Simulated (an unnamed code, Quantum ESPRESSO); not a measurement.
# silicene, 1 layer: simulated STM images, part 2 of 4

Wanted: constant-height and constant-current maps of silicene, 1 layer.

Quantum ESPRESSO 7.5; plane-wave DFT, LDA, GBRV ultrasoft pseudopotentials; geometry and cross-check by the unnamed code with PAW datasets.

So far. Step 4 (Electrostatic potential): The vacuum is flat to 0.1 meV/Å, so its level is well defined. Inside the slab the curve depends on the local part of the pseudopotentials; only the vacuum level has a meaning of its own.

### Step 5. Non-self-consistent run on a denser mesh

An energy window needs more k-points and empty bands than the ground state, and tightly converged tails in the vacuum.

nscf.in

```
&control
  prefix = 'nscf'
  outdir = './out'
  pseudo_dir = './pseudo'
  calculation = 'nscf'
/
&system
  ibrav = 0
  nat = 2
  ntyp = 1
  ecutwfc = 40
  ecutrho = 200
  occupations = 'smearing'
  smearing = 'gaussian'
  degauss = 0.01
  nbnd = 11
/
&electrons
  conv_thr = 1e-09
  mixing_beta = 0.4
  electron_maxstep = 120
  mixing_mode = 'local-TF'
  diago_full_acc = .true.
/
ATOMIC_SPECIES
  Si  28.0850  si_lda_v1.uspp.F.UPF
CELL_PARAMETERS angstrom
  3.86999999997357 0.00000000000000 0.00000000000000
  -1.93499999998679 3.35151831262289 0.00000000000000
  0.00000000000000 0.00000000000000 16.45000000000000
ATOMIC_POSITIONS crystal
  Si  0.666666666667 0.333333333333 0.486322188400
  Si  0.333333333333 0.666666666667 0.513677811600
K_POINTS automatic
  18 18 1 0 0 0
```

Started as:

```bash
cp -r out/scf.save out/nscf.save
cp out/scf.xml out/nscf.xml
OMP_NUM_THREADS=1 mpirun -n 2 pw.x -nk 1 -in nscf.in > nscf.out
```

The log of the run:

```text
[banner, memory and clock lines left out]
Program PWSCF v.7.5 starts
[citation notice left out]

[...]
Message from routine setup:
[...]
bravais-lattice index     =            0
     lattice parameter (alat)  =       7.3132  a.u.
     unit-cell volume          =    1439.8428 (a.u.)^3
     number of atoms/cell      =            2
     number of atomic types    =            1
     number of electrons       =         8.00
     number of Kohn-Sham states=           11
     kinetic-energy cutoff     =      40.0000  Ry
     charge density cutoff     =     200.0000  Ry
     Exchange-correlation= SLA  PZ   NOGX NOGC
                           (   1   1   0   0   0   0   0)

[...]
PseudoPot. # 1 for Si read from file:
     ./pseudo/si_lda_v1.uspp.F.UPF
     Pseudo is Ultrasoft + core correction, Zval =  4.0
     Generated by new atomic code, or converted to UPF format
     Using radial grid of  899 points,  6 beta functions with:
                l(1) =   0
                l(2) =   0
                l(3) =   1
                l(4) =   1
                l(5) =   2
                l(6) =   2
     Q(r) pseudized with  8 coefficients,  rinner =    0.900   0.900   0.900
                                                       0.900   0.900

     atomic species   valence    mass     pseudopotential
     Si                4.00    28.08500     Si( 1.00)

     12 Sym. Ops., with inversion, found

[...]
number of k points=    37  Gaussian smearing, width (Ry)=  0.0100
[...]
Dense  grid:    68959 G-vectors     FFT dimensions: (  36,  36, 144)

     Smooth grid:    49151 G-vectors     FFT dimensions: (  30,  30, 125)

     The potential is recalculated from file :
     ./out/nscf.save/charge-density

     negative rho (up, down):  7.807E-04 0.000E+00
     Starting wfcs are    8 randomized atomic wfcs +    3 random wfcs

     Band Structure Calculation
     Davidson diagonalization with overlap

     ethr =  1.25E-11,  avg # of iterations = 51.5

     End of band structure calculation

          k = 0.0000 0.0000 0.0000 (  6201 PWs)   bands (ev):

   -13.7758  -5.8726  -3.9595  -3.9595  -0.9664  -0.1620   0.2403   0.2403
     1.8129   1.8581   3.2823

          k = 0.0000 0.0642 0.0000 (  6193 PWs)   bands (ev):

   -13.7399  -5.8462  -4.2644  -4.0262  -0.7167  -0.1365   0.2297   0.3760
     1.8528   1.8927   3.2128

[...]
the Fermi energy is    -2.6997 ev
     (compare with:    -2.7008 eV, computed in scf)

[...]
```

Numbers from this step:

| Property | Result |
| --- | --- |
| Fermi energy | -2.700 eV |

### Step 6. States from -1 to 0 eV

plot_num = 10 sums |ψ|² between emin and emax. In the Tersoff-Hamann picture the current is taken as proportional to this sum, best at low bias; filled states show at negative sample bias.

ildos0.in

```
&inputpp
  prefix = 'nscf'
  outdir = './out'
  filplot = 'ildos0.dat'
  plot_num = 10
  emin = -3.6997
  emax = -2.6997
/
```

Started as:

```bash
OMP_NUM_THREADS=1 mpirun -n 2 pp.x -in ildos0.in > ildos0.out
```

The log of the run:

```text
[banner, memory and clock lines left out]
Program POST-PROC v.7.5 starts

          URL

     ./out/nscf.save/

     IMPORTANT: XC functional enforced from input :
     Exchange-correlation= PZ
                           (   1   1   0   0   0   0   0)
     Any further DFT definition will be discarded
     Please, verify this is what you really want

     negative rho (up, down):  7.807E-04 0.000E+00

     Calling punch_plot, plot_num =  10
     Writing data to file  ildos0.dat
     Message from routine chdens:
     namelist plot not found or invalid, exiting
```

Read from the output:

* corrugation, -1 to 0 eV, current set at 3.5 Å: 1.079 Å
* decay constant κ of the states from -1 to 0 eV (the density falls as exp(−2κz)): 1.443 Å⁻¹

Window -1 to 0 eV. Planar mean of the window's density against height over the top atom:

```
height over the top atom (Å)  planar mean of the window's density (e/Å³)
                        1.50                                     0.00331
                        1.70                                     0.00210
                        1.90                                     0.00130
                        2.10                                      7.8e-4
                        2.30                                      4.6e-4
                        2.50                                      2.7e-4
                        2.70                                      1.6e-4
                        2.90                                      8.9e-5
                        3.10                                      5.0e-5
                        3.30                                      2.8e-5
                        3.50                                      1.5e-5
                        3.70                                      8.6e-6
                        3.90                                      4.9e-6
                        4.10                                      2.9e-6
                        4.30                                      1.6e-6
                        4.50                                      7.3e-7
                        4.70                                      2.6e-7
                        4.90                                      1.1e-7
```

Density over a1 and a2. Window -1 to 0 eV about the Fermi level; constant height, 2.5 Å over the top atom.

Values in units of 1e-4 e/Å³, 12 rows by 16 columns, each cell a mean:
```
0.4 0.6 1.1 1.7 2.5 3.2 3.7 4.0 3.9 3.5 2.9 2.1 1.4 0.9 0.5 0.3
0.8 1.3 1.9 2.8 3.6 4.3 4.8 4.8 4.4 3.8 3.0 2.1 1.4 0.9 0.6 0.6
1.6 2.2 3.1 3.9 4.9 5.5 5.7 5.4 4.7 3.8 3.0 2.1 1.5 1.1 1.0 1.1
2.4 3.2 4.1 5.0 5.8 6.1 6.0 5.5 4.6 3.7 2.9 2.2 1.7 1.5 1.6 1.9
3.3 4.0 4.8 5.5 6.0 6.0 5.7 5.0 4.2 3.4 2.7 2.3 2.0 2.0 2.2 2.6
3.7 4.2 4.8 5.2 5.3 5.2 4.7 4.2 3.6 3.0 2.6 2.4 2.3 2.4 2.7 3.1
3.5 3.8 4.1 4.2 4.2 4.0 3.7 3.4 3.0 2.8 2.6 2.5 2.5 2.6 2.8 3.1
2.8 3.0 3.0 3.0 3.0 2.9 2.8 2.7 2.6 2.6 2.6 2.6 2.6 2.6 2.6 2.7
1.9 1.9 1.9 1.9 2.0 2.1 2.2 2.3 2.5 2.6 2.6 2.5 2.4 2.3 2.2 2.0
1.1 1.1 1.1 1.2 1.4 1.7 2.0 2.3 2.5 2.6 2.6 2.4 2.1 1.8 1.5 1.3
0.5 0.5 0.6 0.9 1.3 1.7 2.2 2.6 2.8 2.8 2.6 2.3 1.8 1.4 1.0 0.7
0.3 0.4 0.6 1.1 1.7 2.2 2.8 3.2 3.3 3.1 2.7 2.2 1.6 1.0 0.6 0.3
```
Columns: a1 from 0 to 0.972; rows upwards: a2 from 0 to 0.972.

Density over a1 and a2. Window -1 to 0 eV about the Fermi level; constant height, 3.5 Å over the top atom.

Ten even steps from '_' (0.00 × 1e-5 e/Å³) to '@' (3.19 × 1e-5 e/Å³), each cell a mean:
```
..____....::::::--======++++**##**####**##**++++====--::::::::..______..
____....::::--======++++****##**####**##****++++======::::::....________
::::::::::::==++++********##**####************++====--::::::::::....__..
::::::--====++++******##########%%######******++++====::::::::::..__..::
::::--====++********##%%%%%%##%%%%%%##********++======::::--::......::--
::--==++**##****######%%@@@@@@%%%%######******++====--::::--::::::----::
--==++++****####%%%%%%@@@@@@@@%%%%%%####****++++==------==--::::--==--::
++++++**##**##%%%%%%@@@@@@@@%%%%%%##**##**++++++==----====----======--==
****####**######%%%%@@@@@@%%######****####****++==--====----======--==++
****##########%%%%%%##%%%%%%########********++====++++==--==++++====++**
########**##################****########**++==========----==========++**
****######**##******####****####******++==++++================++++==++**
**********************************++++++++++++================++++++++**
**++++++******++******++++**++++++====++========++++==--======++====++++
============++++================++============++**++====================
------====----====------==----==++==--==++==============--==++++==----::
::::::::::::::::::::::--========------================------========--::
::::::::::::::::----------------==========++++==========----------------
::........::::..::::::::--======++====++++++++====++++====--::::::::..::
..______....__....::::--====--========++==++========--====--::....__....
________........::--::--======++++++**++++**++++==----------::....______
....____..::::::--::::--==++++******####******++==--::::::::::::..____..
```
Columns: a1 from 0 to 0.972; rows upwards: a2 from 0 to 0.972.

Tip height over the top atom over a1 and a2. Window -1 to 0 eV about the Fermi level; constant current, set by the mean density at 3.5 Å.

Ten even steps from '0' (2.68 Å) to '9' (3.74 Å), each cell a mean:
```
011334667777788888888877777665432110
223345677788888899888888777654432211
334567777888899999988888777654442222
466677888899999999999888877665444344
567778889999999999999988777655544455
777788899999999999999888777665565566
777888999999999999998887777666666667
788889999999999999988888777666666677
888899999999999999988887777677677778
888999999999999999888877777777777788
888999999999999988888887777877778888
888888999999888888877887777777788788
888888889888888888888877777777888888
877888888888788777887777787777787778
777777877777777777777778887777777777
777777777777777787777777777777777677
666566666666666678777777777887666666
554444555556667777777877777777666555
433334445566666787788887778666665544
222222444556667777887887777666554432
111122445566777778888877777665543321
001124455677778888888888777655442210
```
Columns: a1 from 0 to 0.972; rows upwards: a2 from 0 to 0.972.

Density of the states in the window in the ca plane at fractional y = 0.333, with atoms of Si within 0.2 Å of it.

Values in units of 1e-2 Å⁻³, 6 rows by 16 columns, each cell a mean:
```
0.0 0.0 0.0 0.0 0.0 0.1 0.7 1.1 0.6 0.5 0.1 0.0 0.0 0.0 0.0 0.0
0.0 0.0 0.0 0.0 0.0 0.1 1.4 2.8 1.4 0.7 0.1 0.0 0.0 0.0 0.0 0.0
0.0 0.0 0.0 0.0 0.0 0.1 1.2 1.8 1.0 0.6 0.1 0.0 0.0 0.0 0.0 0.0
0.0 0.0 0.0 0.0 0.0 0.0 0.5 0.8 0.5 0.5 0.1 0.0 0.0 0.0 0.0 0.0
0.0 0.0 0.0 0.0 0.0 0.0 0.2 0.4 0.3 0.5 0.1 0.0 0.0 0.0 0.0 0.0
0.0 0.0 0.0 0.0 0.0 0.0 0.3 0.4 0.4 0.5 0.1 0.0 0.0 0.0 0.0 0.0
```
Columns run along c (16.4 Å), rows up along a (3.9 Å). Atoms in or near the plane, at fractional coordinates: Si at (0.49, 0.67).

(Continued in part 3 of 4.)

[Logs are printed without paths, hosts, clocks, repeated set-up lines and the standing remarks that a program may print on its own settings, such as how far it seeks lower states.]

[Hosts, paths, dates, database ids (printed as entryN), source tags and the programs' standing remarks are cut or masked in the printed files.]

[Maps of the electrostatic potential energy from the unnamed code leave out the sawtooth potential of an applied field or a dipole correction, so their vacuum need not be flat; planar profiles and work functions include it.]
